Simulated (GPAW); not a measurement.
**Parallel or opposed? Fe layers across Ta(001)**

How does the coupling of two Fe films through Ta change with the thickness of the spacer?

Main program and level: GPAW 26.7.0; PBE; plane waves with GPAW's PAW setups, scalar-relativistic.

## (1) Set-up

The cell holds 5 atoms: 4 Fe and 1 Ta. Its edges and angles: a = 3.303 Å, b = 3.303 Å, c = 16.895 Å, α = 90.0°, β = 90.0°, γ = 90.0°. Model film: ideal sites on the in-plane mesh of the substrate or spacer, layer spacings from atomic volumes, unrelaxed, 12 Å of vacuum. Vacuum lies along c.

This is the thinnest of the films shown.

## (2) The first case, n = 1

This run shows input and output; the others differ in the layers and in the signs of the starting moments.

The input, order1.py:

```python
import json
import numpy as np
from ase import Atoms
from ase.parallel import paropen, parprint
from gpaw import GPAW

atoms = Atoms(['Fe', 'Fe', 'Ta', 'Fe', 'Fe'],
    cell=[[3.303, 0.0, 0.0],
         [0.0, 3.303, 0.0],
         [0.0, 0.0, 16.894678]],
    scaled_positions=[[0.0, 0.0, 0.355141],
         [0.5, 0.5, 0.419161],
         [0.0, 0.0, 0.5],
         [0.5, 0.5, 0.580839],
         [0.0, 0.0, 0.644859]],
    pbc=True,
    magmoms=[2.6, 2.6, 0.0, 2.6, 2.6])
atoms.calc = GPAW(mode={'name': 'pw', 'ecut': 450},
    xc='PBE',
    kpts={'size': (20, 20, 1), 'gamma': True},
    occupations={'name': 'fermi-dirac', 'width': 0.05},
    convergence={'density': 1e-05, 'energy': 1e-05},
    maxiter=200,
    mixer={'name': 'pulay', 'beta': 0.03, 'nmaxold': 8, 'weight': 100},
    symmetry={'tolerance': 1e-4},
    txt='order1.txt')
e = atoms.get_potential_energy(force_consistent=True)
res = {'free_energy': e, 'energy_sigma0': atoms.get_potential_energy(), 'fermi_energy': atoms.calc.get_fermi_level()}
res['moments'] = atoms.get_magnetic_moments().tolist()
res['total'] = atoms.get_magnetic_moment()
parprint('site moments (muB):', np.round(res['moments'], 3))
parprint(f"total moment: {res['total']:.3f} muB")
parprint(f'free energy: {e:.6f} eV')
atoms.calc.write('order1.gpw')
with paropen('results.json', 'w') as f:
    json.dump(res, f)
```

The run is started by

```console
$ OMP_NUM_THREADS=1 mpirun -n 4 gpaw python order1.py > order1.log
```

Numbers of over 12 decimals in the logs are rounded to 6 here.

Log:

```text
site moments (muB): [ 2.713  2.176 -0.516  2.176  2.713]
total moment: 9.383 muB
free energy: -42.296508 eV

--- order1.txt ---
Input parameters:
  mode=PW(ecut=450),
  convergence={'density': 1e-05, 'energy': 1e-05},
  kpts=MonkhorstPack(size=(20, 20, 1), gamma=True),
  maxiter=200,
  mixer=Pulay(name='pulay', nmaxold=8, beta=0.03, weight=100, sigma=0.015, g_ss=None),
  occupations=Occupations(name='fermi-dirac', width=0.05),
  symmetry=Symmetry(tolerance=0.0001),
  xc=XC(name='PBE')

Diagonalizing LCAO Hamiltonian
Converting LCAO to pw mode
   .-------.
  /|       |
 * |       |
 | |       |
 | |       |
 | |       |
 | |       |
 | |       |
[...]
Fe|       |
 | |  Fe   |
[...]
Ta|  Fe   |
[...]
Fe|       |
 | |       |
 | |       |
 | |       |
 | |       |
 | .-------.
 |/       /
 *-------*

Atoms  # Å, Bohr magnetons
|   | symbol |        x |        y |         z |    initial magnetic moments |
|---|--------|----------|----------|-----------|-----------------------------|
| 0 |     Fe | 0.000000 | 0.000000 |  5.999993 | ( 0.0000,  0.0000,  2.6000) |
| 1 |     Fe | 1.651500 | 1.651500 |  7.081590 | ( 0.0000,  0.0000,  2.6000) |
| 2 |     Ta | 0.000000 | 0.000000 |  8.447339 | ( 0.0000,  0.0000,  0.0000) |
| 3 |     Fe | 1.651500 | 1.651500 |  9.813088 | ( 0.0000,  0.0000,  2.6000) |
| 4 |     Fe | 0.000000 | 0.000000 | 10.894685 | ( 0.0000,  0.0000,  2.6000) |

Number of symmetries: 16

BZ-sampling:
  Number of BZ points: 400
  Number of IBZ points: 66

  Monkhorst-Pack size: [20, 20, 1]
  Monkhorst-Pack shift: [0.025, 0.025, 0.0]

Plane wave coefficients: 4028
Cutoff: 450.000000 eV

Spin-components: 2 (collinear spins)
Bands:           38
Projectors:      30
Spin-degeneracy: 1
Datatype:        complex128

Parallelization:
  kpt:    4
  domain: 1
  band:   1

Density:
  Valence electrons: 45.0
  Components: 2
  Grid points: [18 18 84]
  Charge: 0.0  # |e|

Potential:
  Grid points: [18 18 84]

[... setups left out ...]
Reference energy: -562650.259801  # eV

convergence criteria:
- Maximum integral of absolute [dens]ity change: 1e-05 electrons / valence electron
- Maximum [total energy] change in last 3 cyles: 1e-05 eV / valence electron
- Maximum integral of absolute [eigenst]ate change: 4e-08 eV^2 / valence electron
maximum number of iterations: 200

SCF iterations
|iter     |      energy | eigst |  dens |  magmom |
|---------|-------------|-------|-------|---------|
|iter:   1|       0s |  -44.110857 | +0.27 |       | +10.4184|
|iter:   2|       7s |  -43.612743 | -1.46 | -0.82 | +10.3869|
|iter:   3|      13s |  -43.234560 | -2.19 | -0.91 | +10.3509|
|iter:   4|      19s |  -42.104526 | -0.83 | -0.95 | +10.1039|
|iter:   5|      26s |  -42.145516 | -1.79 | -1.15 | +10.1174|
|iter:   6|      32s |  -42.263465 | -1.11 | -1.13 |  +9.7658|
|iter:   7|      39s |  -42.560756 | -1.76 | -1.33 |  +9.6705|
|iter:   8|      45s |  -42.239025 | -1.90 | -1.23 |  +9.7041|
|iter:   9|      51s |  -42.181517 | -2.52 | -1.38 |  +9.7276|
|iter:  10|      58s |  -42.220339 | -2.45 | -1.42 |  +9.5808|
[... 21 iterations left out ...]
|iter:  32|     187s |  -42.278815c| -8.68c| -4.26 |  +9.3821|
|iter:  33|     190s |  -42.278815c| -8.67c| -4.25 |  +9.3821|
|iter:  34|     196s |  -42.278816c| -7.63c| -4.26 |  +9.3827|
|iter:  35|     199s |  -42.278816c| -8.06c| -4.54 |  +9.3828|
|iter:  36|     202s |  -42.278816c| -8.63c| -4.65 |  +9.3829|
|iter:  37|     205s |  -42.278816c| -8.80c| -4.69 |  +9.3830|
|iter:  38|     208s |  -42.278816c| -8.61c| -4.76 |  +9.3831|
|iter:  39|     211s |  -42.278816c| -8.71c| -4.87 |  +9.3831|
|iter:  40|     214s |  -42.278816c| -8.88c| -4.91 |  +9.3831|
|iter:  41|     218s |  -42.278816c| -9.33c| -5.01c|  +9.3832|

Converged in 41 steps
Energy contributions relative to reference atoms: (reference = -562650.259801)

Energy contributions:
  Kinetic:          37.397311
  Coulomb:         -33.954369
  Zero:              0.244424
  External:          0.000000
  Xc:              -45.948490
  Entropy:          -0.035383
  Spinorbit:         0.000000
  ----------------------------
  Free energy:     -42.296508
  Extrapolated:    -42.278816

dipole moment: (-27.895880, -27.895880, -0.000344)  # |e|*Ang

Total magnetic moment: (0.000000, 0.000000, 9.383161)

Local magnetic moments
|        x |        y |         z |
|----------|----------|-----------|
| 0.000000 | 0.000000 |  2.712548 |  # Fe   0
| 0.000000 | 0.000000 |  2.176057 |  # Fe   1
| 0.000000 | 0.000000 | -0.516400 |  # Ta   2
| 0.000000 | 0.000000 |  2.176057 |  # Fe   3
| 0.000000 | 0.000000 |  2.712548 |  # Fe   4

Fermi level: 1.282
Eigenvalues  # (at kpt = [-0.000, -0.000, 0.000])
| band index |      eig [eV] | occ [0-1] |      eig [eV] | occ [0-1] |
|------------|---------------|-----------|---------------|-----------|
|          0 |       -66.185 |     1.000 |       -66.405 |     1.000 |
|        ... |               |           |               |           |
|         14 |        -1.202 |     1.000 |         0.742 |     1.000 |
|         15 |        -1.009 |     1.000 |         1.152 |     0.932 |
|         16 |        -1.009 |     1.000 |         1.152 |     0.932 |
|         17 |        -0.813 |     1.000 |         1.307 |     0.381 |
[...]
|         27 |         1.909 |     0.000 |         3.279 |     0.000 |
|         28 |         2.473 |     0.000 |         3.501 |     0.000 |
|         29 |         2.688 |     0.000 |         3.958 |     0.000 |
|        ... |               |           |               |           |
|         37 |         8.183 |     0.000 |         8.548 |     0.000 |

No gap
No difference between direct/indirect transitions
```

It took 3.8 min on 4 MPI ranks of Intel Xeon at 2.60GHz (Ice Lake), shared host; peak memory 1.2 GiB; 15 min of CPU time.

Spin moment in the augmentation sphere by atom:

```csv
atom,spin moment in the augmentation sphere (μB)
Fe1,2.71
Fe2,2.18
Ta3,-0.52
Fe4,2.18
Fe5,2.71
```

## (3) The series

Both alignments use one cell and one 20×20×1 mesh; energies are free energies at a smearing of 0.05 eV. With an energy per area of −J m1·m2 for the films' unit vectors, J = (E_opposed − E_parallel) / 2A; A = 10.910 Å², and 1 meV/Å² is 16.022 mJ/m².

```
n  parallel (eV)  opposed (eV)  opposed less parallel (meV)  J (mJ/m²)  Fe moment at the interface, parallel (μB)  largest Ta moment, parallel (μB)
1       -42.2965      -42.0952                      +201.27    +147.79                                       2.18                             -0.52
2       -52.1229      -52.0645                       +58.43     +42.90                                       2.09                             -0.31
3       -61.9046      -61.9600                       -55.40     -40.68                                       2.12                             -0.27
4       -71.8708      -71.8798                        -9.02      -6.62                                       2.13                             -0.28
5       -81.7413      -81.7404                        +0.89      +0.65                                       2.13                             -0.29
```

```
n = 3: J = -55.40 meV / (2 × 10.910 Å²) × 16.022 = -40.68 mJ/m²
```

## (4) Results

| Item | Value |
| --- | --- |
| strongest coupling | +147.79 mJ/m² at n = 1 |
| opposed alignment lower by over 1 meV at | n = 3, 4 |
| changes of sign among values over 1 meV | 1 |

What this shows: The films prefer opposed alignment at n = 3 and 4; the coupling is strongest at n = 1 and changes sign 1 time over the thicknesses shown. Differences under about 1 meV are not resolved: mesh and smearing were not tested, and they matter more as the spacer grows. Ideal, flat, unrelaxed interfaces usually couple far more strongly than grown samples. Spin–orbit coupling and non-collinear alignments are left out.

[Logs and program files are shortened in this print: banners, set-up blocks, solver, clock and traceback lines can be left out without a mark of their own.]

[Logs are printed without paths, hosts, clocks, repeated set-up lines and the standing remarks that a program may print on its own settings, such as how far it seeks lower states.]

[Hosts, paths, dates, database ids (printed as entryN), source tags and the programs' standing remarks are cut or masked in the printed files.]

[Where a cell is said to come from a database of computed structures, the database is the Materials Project.]
